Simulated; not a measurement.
**Stack of 1T-ZrSSe under 1T-CdCl2, upper layer turned by 180° in a perpendicular field**

Wanted: the out-of-plane response of the stack of 1T-ZrSSe under 1T-CdCl2, upper layer turned by 180°. A positive field points along +c.

Main program and level: unnamed code; plane-wave DFT, PBE-D3(BJ), built-in PAW.

**1. The structure**

The cell holds 6 atoms: 1 Se, 1 Zr, 1 S, 2 Cl and 1 Cd. Cell: a = 3.825 Å, b = 3.825 Å, c = 47.241 Å, α = 90.0°, β = 90.0°, γ = 120.0°. Regions: layer 1: 1T-ZrSSe, 3 atoms (1 Se, 1 Zr and 1 S); layer 2: 1T-CdCl2, 3 atoms (2 Cl and 1 Cd). Vacuum lies along c.

**2. Relaxation**

The starting cell is a guess, so the in-plane lattice and the atoms are relaxed first, with the slab cut off from its images along the normal.

input.yaml reads:

```yaml
crystal:
  lattice:
    - [3.825, 0.0, 0.0]
    - [-1.9125, 3.3125471695, 0.0]
    - [0.0, 0.0, 47.2411121621]
  atoms:
    - { symbol: Se, position: [0.6666666667, 0.3333333333, 0.413834457] }
    - { symbol: Zr, position: [0.0, 0.0, 0.4514009037] }
    - { symbol: S, position: [0.3333333333, 0.6666666667, 0.4837366593] }
    - { symbol: Cl, position: [0.6666666667, 0.3333333333, 0.5482990682] }
    - { symbol: Cd, position: [0.3333333333, 0.6666666667, 0.5672323056] }
    - { symbol: Cl, position: [0.0, 0.0, 0.586165543] }
  periodic: [true, true, false]
kpoints:
  mp_grid: { grid: [12, 12, 1] }
hamiltonian:
  xc: pbe
  dispersion: d3bj
scf:
  occupations: { method: fermi_dirac, width: 0.05 }
  convergence: { dr2_threshold: 1.0e-09 }
relax:
  f_tol: 0.004
  max_steps: 90
  cell: {}
output:
  write_potential: true
  write_density: true
  volumetric_format: npy
```

The run is started by

```bash
dft run input.yaml --threads 2 --pin off --max-ram 4096MiB --backend cpu --events-out ev --progress --plain --runs-dir out
```

Numbers of over 12 decimals in the logs are rounded to 6 here.

The program printed:

```text
Warning: relax.cell: scf.convergence.dr2_threshold = 1e-9 eV is looser than the 1.82315433074e-10 eV advised for a relaxation that steers and ends on the stress (1e-10 eV for each atom of the cell: 6, times the square of relax.cell.stress_2d_tol = 0.05 N/m over 18.1 Å (the atoms' height at the walk's start and 5 Å past either face), 2.756e-2 GPa, over a crystal's default 0.05). What an SCF threshold leaves in a stress goes as its square root, and in the free energy as the threshold itself, and one threshold admits the most on a small cell: [figures from the program's tests cut] Set scf.convergence.dr2_threshold to 1.82315433074e-10 eV or tighter. [rest of the remark cut]
Engine: dft, x86_64-unknown-linux-gnu
Pseudopotentials: kind: paw
Pseudopotential: Se, paw, valence charge 16, recommended cutoff 420 eV (normal), Se.paw
Pseudopotential: Zr, paw, valence charge 12, recommended cutoff 420 eV (normal), Zr.paw
Pseudopotential: S, paw, valence charge 6, recommended cutoff 420 eV (normal), S.paw
Pseudopotential: Cl, paw, valence charge 7, recommended cutoff 420 eV (normal), Cl.paw
Pseudopotential: Cd, paw, valence charge 20, recommended cutoff 420 eV (normal), Cd.paw
Functional definition: PBE
  parameter kappa = 0.804
  parameter beta = 0.066725
  exchange = pbe_x(kappa = kappa, mu = beta*pi^2/3)
  correlation = pbe_c(beta = beta)
Crystal: 6 atoms, lattice volume = 598.568 Å³
Basis set: ecut = 420 eV, 11677 PW (Γ), exchange–correlation on 54×54×640 points (8 copies of the dense FFT grid, shifted against one another)
Bands: 41, of which v1, the nominal top of the filled ones, is band 34 counted from 1 (33 counted from 0)
Symmetry: 6 space group operations
Space group: P3m1 (ITA 156), of the structure as read, at distance tolerance 8.4e-5 Å
k-points: 19 of 144 (time reversal used)
Non-local potential: Se, projectors of the file, l = 0: 2, l = 1: 2, l = 2: 3, l = 3: 1
Non-local potential: Zr, projectors of the file, l = 0: 3, l = 1: 2, l = 2: 2, l = 3: 2
Non-local potential: S, projectors of the file, l = 0: 2, l = 1: 2, l = 2: 2
Non-local potential: Cl, projectors of the file, l = 0: 2, l = 1: 2, l = 2: 2
Non-local potential: Cd, projectors of the file, l = 0: 3, l = 1: 2, l = 2: 2, l = 3: 1
PAW form: soft (Blöchl's): semilocal exchange-correlation on the pseudo side does not see the compensation charge
PAW one-centre angular grid: Se, 590 points (default); XC on 64 Gauss nodes
PAW one-centre angular grid: Zr, 590 points (default); XC on 64 Gauss nodes
PAW one-centre angular grid: S, 110 points (default); XC on 64 Gauss nodes
PAW one-centre angular grid: Cl, 110 points (default); XC on 64 Gauss nodes
PAW one-centre angular grid: Cd, 590 points (default); XC on 64 Gauss nodes
Initial density: superposition of atomic densities (neutral atoms: chi_scale 0, normalization atom), corrected by the library's trained network
Initial wavefunctions: pseudopotential atomic-orbital guess
Functional: x = pbe(κ = 0.804, μ = 0.219515), c = pbe(β = 0.066725)
SCF iter   1: F=—  HF=-20974.778655 eV  |F-HF|=—  |Δ(HF+E_count)|=         —  Δρ=1.04e-3  dr2=2.87e-2  ethr=1.77e-3  ⟨swp⟩=15.5  Hψ=4970  notcnv=0  defer=4
preconditioner: auto → Resta (q_TF=auto, 1.899 Å⁻¹)  ε∞=2.0  [insulator: Δε(μ)=0.537 eV  Ē_g=9.667 eV  σ=0.050 eV  W_gap=0.99  n_scr=34 (ndim 8)  ℏωp=9.8 eV  f_vac=0.753  D(μ)=0.01/eV (n_scr^D=0)  ε∞_Penn≈2.0  vacuum switching on, ρ_ref=6.8e-3 e/Å³]
SCF iter   2: F=—  HF=-20974.780242 eV  |F-HF|=—  |Δ(HF+E_count)|=   1.59e-3  Δρ=9.71e-4  dr2=5.44e-2  ethr=4.23e-5  ⟨swp⟩=3.2  Hψ=1976  notcnv=0  defer=18
SCF iter   3: F=—  HF=-20974.775814 eV  |F-HF|=—  |Δ(HF+E_count)|=   4.43e-3  Δρ=4.83e-4  dr2=7.98e-3  ethr=4.23e-5  ⟨swp⟩=2.5  Hψ=1027  notcnv=0  defer=18
SCF iter   4: F=—  HF=-20974.775255 eV  |F-HF|=—  |Δ(HF+E_count)|=   5.59e-4  Δρ=1.67e-4  dr2=5.66e-4  ethr=1.17e-5  ⟨swp⟩=1.9  Hψ=1121  notcnv=0  defer=18
SCF iter   5: F=—  HF=-20974.775400 eV  |F-HF|=—  |Δ(HF+E_count)|=   1.45e-4  Δρ=7.87e-5  dr2=5.07e-5  ethr=8.32e-7  ⟨swp⟩=3.0  Hψ=1402  notcnv=0  defer=18
SCF iter   6: F=—  HF=-20974.775381 eV  |F-HF|=—  |Δ(HF+E_count)|=   1.87e-5  Δρ=5.05e-5  dr2=5.40e-5  ethr=7.45e-8  ⟨swp⟩=3.3  Hψ=1567  notcnv=0  defer=18
SCF iter   7: F=—  HF=-20974.775366 eV  |F-HF|=—  |Δ(HF+E_count)|=   1.53e-5  Δρ=1.57e-5  dr2=2.72e-6  ethr=7.45e-8  ⟨swp⟩=2.2  Hψ=975  notcnv=0  defer=18
SCF iter   8: F=—  HF=-20974.775494 eV  |F-HF|=—  |Δ(HF+E_count)|=   1.28e-4  Δρ=5.06e-6  dr2=1.51e-7  ethr=4.01e-9  ⟨swp⟩=3.0  Hψ=1363  notcnv=0  defer=18
SCF iter   9: F=—  HF=-20974.775494 eV  |F-HF|=—  |Δ(HF+E_count)|=   1.03e-7  Δρ=1.79e-6  dr2=2.11e-8  ethr=2.22e-10  ⟨swp⟩=2.9  Hψ=1685  notcnv=0  defer=18
SCF iter  10: F=—  HF=-20974.775494 eV  |F-HF|=—  |Δ(HF+E_count)|=  7.35e-10  Δρ=4.62e-7  dr2=1.41e-9  ethr=3.11e-11  ⟨swp⟩=2.9  Hψ=1647  notcnv=0  defer=18
SCF iter  11: F=-20974.775494 eV  HF=-20974.775494 eV  |F-HF|=2.11e-10  |Δ(HF+E_count)|=  8.37e-10  Δρ=1.37e-7  dr2=1.19e-10  ethr=1.47e-12  ⟨swp⟩=11.6  Hψ=5886  notcnv=0
SCF 1 converged in 11 iterations: F = -20974.775494 eV  dr2 = 1.19e-10
  greatest PAW one-centre occupation: 1.000 electrons in one spin orbital (limit 2), on the Cd atom at site 4 (counted from 0), in its partial waves of l = 0
relax step   1: F+E_penalty+E_count = -20974.77549369 eV  Δ(F+E_penalty+E_count) = +0.000e0 eV  max|allowed force component| = 4.752e0 eV/Å  Δτ_max = 0.0000 Å  P = +12.154 N/m  Ω = 598.568 Å³  fix = [c, alpha, beta]  reactions: c +0.000 N/m  (11 SCF iters, accepted)
Crystal: 6 atoms, lattice volume = 604.032 Å³
Basis set: ecut = 420 eV, 11785 PW (Γ), exchange–correlation on 54×54×640 points (8 copies of the dense FFT grid, shifted against one another)
Initial density: handed on by an earlier stage of this run
Initial wavefunctions: those handed on with the density
iter 1 solved again at ethr=1.41e-4 eV; its pass at ethr=3.10e-3 eV (dr2=9.62e-2 eV) is discarded
SCF iter   1: F=—  HF=-20976.534025 eV  |F-HF|=—  |Δ(HF+E_count)|=         —  Δρ=3.26e-3  dr2=1.03e-1  ethr=1.41e-4  ⟨swp⟩=3.5  Hψ=4681  notcnv=0
preconditioner: auto → Resta (q_TF=auto, 1.896 Å⁻¹)  ε∞=2.1  [insulator: Δε(μ)=0.734 eV  Ē_g=9.443 eV  σ=0.050 eV  W_gap=1.00  n_scr=46 (ndim 8)  ℏωp=9.8 eV  f_vac=0.752  D(μ)=0.00/eV (n_scr^D=0)  ε∞_Penn≈2.1  vacuum switching on, ρ_ref=6.5e-3 e/Å³]
SCF iter   2: F=—  HF=-20976.514411 eV  |F-HF|=—  |Δ(HF+E_count)|=   1.96e-2  Δρ=1.76e-3  dr2=2.54e-2  ethr=1.41e-4  ⟨swp⟩=3.3  Hψ=1786  notcnv=0  defer=8
[...]
SCF iter   8: F=—  HF=-20977.314536 eV  |F-HF|=—  |Δ(HF+E_count)|=   1.26e-4  Δρ=4.88e-6  dr2=1.60e-7  ethr=1.67e-9  ⟨swp⟩=3.2  Hψ=1619  notcnv=0  defer=5
SCF iter   9: F=—  HF=-20977.314536 eV  |F-HF|=—  |Δ(HF+E_count)|=   6.60e-8  Δρ=1.35e-6  dr2=1.72e-8  ethr=2.36e-10  ⟨swp⟩=2.9  Hψ=1495  notcnv=0  defer=5
SCF iter  10: F=—  HF=-20977.314536 eV  |F-HF|=—  |Δ(HF+E_count)|=   7.73e-9  Δρ=4.10e-7  dr2=1.52e-9  ethr=2.53e-11  ⟨swp⟩=2.9  Hψ=1460  notcnv=0  defer=5
SCF iter  11: F=-20977.314536 eV  HF=-20977.314536 eV  |F-HF|=3.06e-10  |Δ(HF+E_count)|=   2.03e-9  Δρ=1.58e-7  dr2=1.66e-10  ethr=1.47e-12  ⟨swp⟩=11.3  Hψ=5594  notcnv=0
SCF 3 converged in 11 iterations: F = -20977.314536 eV  dr2 = 1.66e-10
relax step   3: F+E_penalty+E_count = -20977.31453603 eV  Δ(F+E_penalty+E_count) = -8.041e-1 eV  max|allowed force component| = 1.203e0 eV/Å  Δτ_max = 0.1947 Å  P = +0.344 N/m  Ω = 599.809 Å³  energy of the carried Pulay correction = -4.294e-5 eV  fix = [c, alpha, beta]  reactions: c +0.000 N/m  (11 SCF iters, accepted)
[...]
relax step   4: F+E_penalty+E_count = -20977.54427096 eV  Δ(F+E_penalty+E_count) = -2.297e-1 eV  max|allowed force component| = 2.626e-1 eV/Å  Δτ_max = 0.1942 Å  P = -0.437 N/m  Ω = 586.637 Å³  energy of the carried Pulay correction = +4.176e-4 eV  fix = [c, alpha, beta]  reactions: c -0.000 N/m  (10 SCF iters, accepted)
[...]
relax step   5: F+E_penalty+E_count = -20977.57440829 eV  Δ(F+E_penalty+E_count) = -3.014e-2 eV  max|allowed force component| = 8.836e-2 eV/Å  Δτ_max = 0.1933 Å  P = -0.308 N/m  Ω = 580.126 Å³  energy of the carried Pulay correction = +6.490e-4 eV  fix = [c, alpha, beta]  reactions: c -0.000 N/m  (13 SCF iters, accepted)
[...]
relax step   6: F+E_penalty+E_count = -20977.57636879 eV  Δ(F+E_penalty+E_count) = -1.960e-3 eV  max|allowed force component| = 6.404e-2 eV/Å  Δτ_max = 0.0240 Å  P = -0.129 N/m  Ω = 574.322 Å³  energy of the carried Pulay correction = +8.575e-4 eV  fix = [c, alpha, beta]  reactions: c -0.000 N/m  (9 SCF iters, accepted)
[...]
relax step   7: F+E_penalty+E_count = -20977.57694266 eV  Δ(F+E_penalty+E_count) = -5.739e-4 eV  max|allowed force component| = 3.617e-2 eV/Å  Δτ_max = 0.0184 Å  P = +0.202 N/m  Ω = 574.027 Å³  energy of the carried Pulay correction = +8.681e-4 eV  fix = [c, alpha, beta]  reactions: c +0.000 N/m  (9 SCF iters, accepted)
[...]
relax step   8: F+E_penalty+E_count = -20977.57714029 eV  Δ(F+E_penalty+E_count) = -1.976e-4 eV  max|allowed force component| = 1.681e-3 eV/Å  Δτ_max = 0.0045 Å  P = +0.000 N/m  Ω = 575.050 Å³  energy of the carried Pulay correction = +8.312e-4 eV  fix = [c, alpha, beta]  reactions: c +0.000 N/m  (8 SCF iters, accepted)
Initial wavefunctions: pseudopotential atomic-orbital guess (no wavefunctions were taken with the density)
iter 1 solved again at ethr=1.67e-7 eV; its pass at ethr=3.10e-3 eV (dr2=1.14e-4 eV) is discarded
SCF iter   1: F=—  HF=-20977.576295 eV  |F-HF|=—  |Δ(HF+E_count)|=         —  Δρ=3.04e-5  dr2=8.37e-7  ethr=1.67e-7  ⟨swp⟩=5.3  Hψ=8567  notcnv=0
preconditioner: auto → Resta (q_TF=auto, 1.911 Å⁻¹)  ε∞=2.1  [insulator: Δε(μ)=0.786 eV  Ē_g=9.706 eV  σ=0.050 eV  W_gap=1.00  n_scr=28 (ndim 8)  ℏωp=10.0 eV  f_vac=0.737  D(μ)=0.00/eV (n_scr^D=0)  ε∞_Penn≈2.1  vacuum switching on, ρ_ref=6.8e-3 e/Å³]
SCF iter   2: F=—  HF=-20977.576358 eV  |F-HF|=—  |Δ(HF+E_count)|=   6.25e-5  Δρ=1.41e-5  dr2=2.16e-7  ethr=1.23e-9  ⟨swp⟩=3.3  Hψ=1872  notcnv=0
SCF iter   3: F=—  HF=-20977.576358 eV  |F-HF|=—  |Δ(HF+E_count)|=   2.46e-7  Δρ=4.02e-6  dr2=4.54e-8  ethr=3.18e-10  ⟨swp⟩=2.7  Hψ=1262  notcnv=0
SCF iter   4: F=—  HF=-20977.576358 eV  |F-HF|=—  |Δ(HF+E_count)|=   2.61e-8  Δρ=1.48e-6  dr2=1.17e-7  ethr=6.67e-11  ⟨swp⟩=2.9  Hψ=1621  notcnv=0
SCF iter   5: F=-20977.576358 eV  HF=-20977.576358 eV  |F-HF|=3.06e-10  |Δ(HF+E_count)|=   1.17e-8  Δρ=4.25e-7  dr2=3.14e-10  ethr=1.47e-12  ⟨swp⟩=16.5  Hψ=7215  notcnv=0
SCF 9 converged in 5 iterations: F = -20977.576358 eV  dr2 = 3.14e-10
relax step   9: F+E_penalty+E_count = -20977.57635823 eV  Δ(F+E_penalty+E_count) = +7.821e-4 eV  max|allowed force component| = 1.692e-3 eV/Å  Δτ_max = 0.0000 Å  P = -0.002 N/m  Ω = 575.050 Å³  fix = [c, alpha, beta]  reactions: c -0.000 N/m  stress off target by 1.89e-3 N/m on what of the cell is left free  SCF on the basis re-selected at this cell (its energy is not comparable with the rows above)  (5 SCF iters)
basis re-selected at this cell: Δ(F+E_penalty+E_count) = +7.821e-4 eV, ΔP = -0.002 N/m vs the last step (what re-selecting the basis moved, of the pressure what is left beyond the Pulay correction that the steps carried, after the strain that the cell walked since its last selection, with what the two solves' SCF thresholds leave and, on support functions, any second-order correction that the steps lacked; it is no m [...]
SCF converged after 5 iterations
Free energy (F): -20977.576358 eV
Harris-Foulkes:  -20977.576358 eV  (|F-HF|=3.06e-10)
Internal energy: -20977.576341 eV  (E = F + TS)
E sigma→0 (E₀):  -20977.576350 eV
Entropy (-TS):   -0.000017 eV (-0.003 meV/atom)
Fermi energy:    -5.526752 eV
--- Per-component energies (eV) ---
  E_band       = -1973.715464
  E_kinetic    = 1384.943991
  E_local      = -281007.837564  (includes V_loc(G=0)·N_el)
  E_nonlocal   = -397.182182
  E_hartree    = 139645.014590
  E_xc         = -754.061989
  E_vxc        = -842.194775  (∫ρ·V_xc dr)
  E_paw        = -10868.183819  (= ΣΔE_a)
  E_vpaw       = -401.471844  (= ΣTr[D̂ρ^β])
  E_aug_tail   = -0.000374  (compensation charges beyond the density's cutoff)
  E_ewald      = 131021.278869
  E_disp       = -1.547861  (pairwise vdW)
  E_smearing   = -0.000017  (= −TS)
  E_closure    = -0.000000  (closes the sum)
  Σ components = -20977.576358   (vs F -20977.576358, Δ=0.00e0)
--- Forces (eV/Å), atoms counted from 1 ---
  atom   1  Se    -0.00000000     0.00000000     0.00152849
  atom   2  Zr     0.00000000    -0.00000000    -0.00169170
  atom   3  S      0.00000000    -0.00000000     0.00056290
  atom   4  Cl    -0.00000000     0.00000000    -0.00162318
  atom   5  Cd     0.00000000    -0.00000000     0.00107319
  atom   6  Cl     0.00000000    -0.00000000     0.00015135
  max |Σ_I F_I| component: 1.06e-6 eV/Å
--- 2D stress c σ (N/m, compression-positive) ---
       -0.001892       0.000000      -0.000000
        0.000000      -0.001892      -0.000000
       -0.000000      -0.000000      -0.000000
  P = ½ c Tr σ = -0.0019 N/m
--- Band table (eV; the first three rows and the last of 19) ---
  k-point 0: bands = [... 30 lower, -7.9461, -6.8949, -5.8932, -5.8932, -4.6190, -4.6190, -3.9796, -3.5879, ... 3 higher]
  k-point 1: bands = [... 30 lower, -7.9643, -6.7767, -6.3857, -6.1210, -4.5384, -4.3539, -3.8166, -3.4328, ... 3 higher]
  k-point 2: bands = [... 30 lower, -8.0022, -7.4058, -6.5038, -6.4988, -4.6062, -3.8839, -3.4500, -3.1642, ... 3 higher]
  k-point 18: bands = [... 30 lower, -8.3731, -8.0204, -7.8127, -7.7400, -3.9369, -3.3814, -3.1095, -2.5877, ... 3 higher]
  the weakly bound empty levels are not read free of the cell's end (no_gap_told)
--- Relaxed structure (8 steps of the walk, 8 accepted, 1 SCFs on fresh bases) ---
  F+E_penalty+E_count = -20977.57635823 eV   max|allowed force component| = 1.692e-3 eV/Å   (the final SCF, on the basis selected at the relaxed cell)
  cell:  # Å, volume = 575.0503 Å³
    - [3.749104, -5.617407967618926e-18, 0]
    - [-1.874552, 3.246820, 0]
    - [0, 0, 47.2411121621]
  atoms:
    - { symbol: Se, position: [0.666667, 0.333333, 0.413101] }
    - { symbol: Zr, position: [3.518383639829245e-18, 0, 0.447552] }
    - { symbol: S, position: [0.333333, 0.666667, 0.476601] }
    - { symbol: Cl, position: [0.666667, 0.333333, 0.539371] }
    - { symbol: Cd, position: [0.333333, 0.666667, 0.571075] }
    - { symbol: Cl, position: [-1.5361026179632718e-17, 0, 0.602970] }
```

Wall time 7.9 min (2 threads of Intel Xeon at 2.50GHz (Skylake/Cascade Lake), shared host); peak memory 1 GiB.

The steps of the relaxation:

```
step  energy less that of the first step (eV)  largest force component (eV/Å)  volume (Å³)
   1                                   0.0000                          4.7516       598.57
   2                                  -1.7349                          2.7232       604.03
   3                                  -2.5390                          1.2034       599.81
   4                                  -2.7688                          0.2626       586.64
   5                                  -2.7989                          0.0884       580.13
   6                                  -2.8009                          0.0640       574.32
   7                                  -2.8014                          0.0362       574.03
   8                                  -2.8016                          0.0017       575.05
  9*                                  -2.8009                          0.0017       575.05
```

Relaxation steps marked * repeat the geometry before them on a plane-wave basis chosen anew for their cell, so energy and pressure can jump there.

Forces are held to the 6 operations that the run works with; a distortion that breaks them can't arise in this run.

```
cell as run  before  after  change
      a (Å)   3.825  3.749  -2.0 %
      b (Å)   3.825  3.749  -2.0 %
```

The atoms that moved most (Å, along periodic axes as changes of fractional coordinates times the final cell, across vacuum about the mean position):

```
atom     dx     dy      dz  length
 Cl6  0.000  0.000   0.794   0.794
 Cl4  0.000  0.000  -0.422   0.422
  S3  0.000  0.000  -0.337   0.337
 Zr2  0.000  0.000  -0.182   0.182
 Cd5  0.000  0.000   0.182   0.182
 Se1  0.000  0.000  -0.035   0.035
```

The relaxed structure:

```xyz
6
Lattice="3.7491 0.0000 0.0000 -1.8746 3.2468 0.0000 0.0000 0.0000 47.2411" Properties=species:S:1:pos:R:3
Se    1.8746    1.0823   19.5153
Zr    0.0000    0.0000   21.1429
S     0.0000    2.1645   22.5151
Cl    1.8746    1.0823   25.4805
Cd    0.0000    2.1645   26.9782
Cl    0.0000    0.0000   28.4850
```

The lattice constant a goes from 3.825 to 3.749 Å.

(Continued in part 2 of 3.)

[Logs are printed without paths, hosts, clocks, repeated set-up lines and the standing remarks that a program may print on its own settings, such as how far it seeks lower states.]

[Hosts, paths, dates, database ids (printed as entryN), source tags and the programs' standing remarks are cut or masked in the printed files.]

[Maps of the electrostatic potential energy from the program leave out the sawtooth potential of an applied field or a dipole correction, so their vacuum need not be flat; planar profiles and work functions include it.]
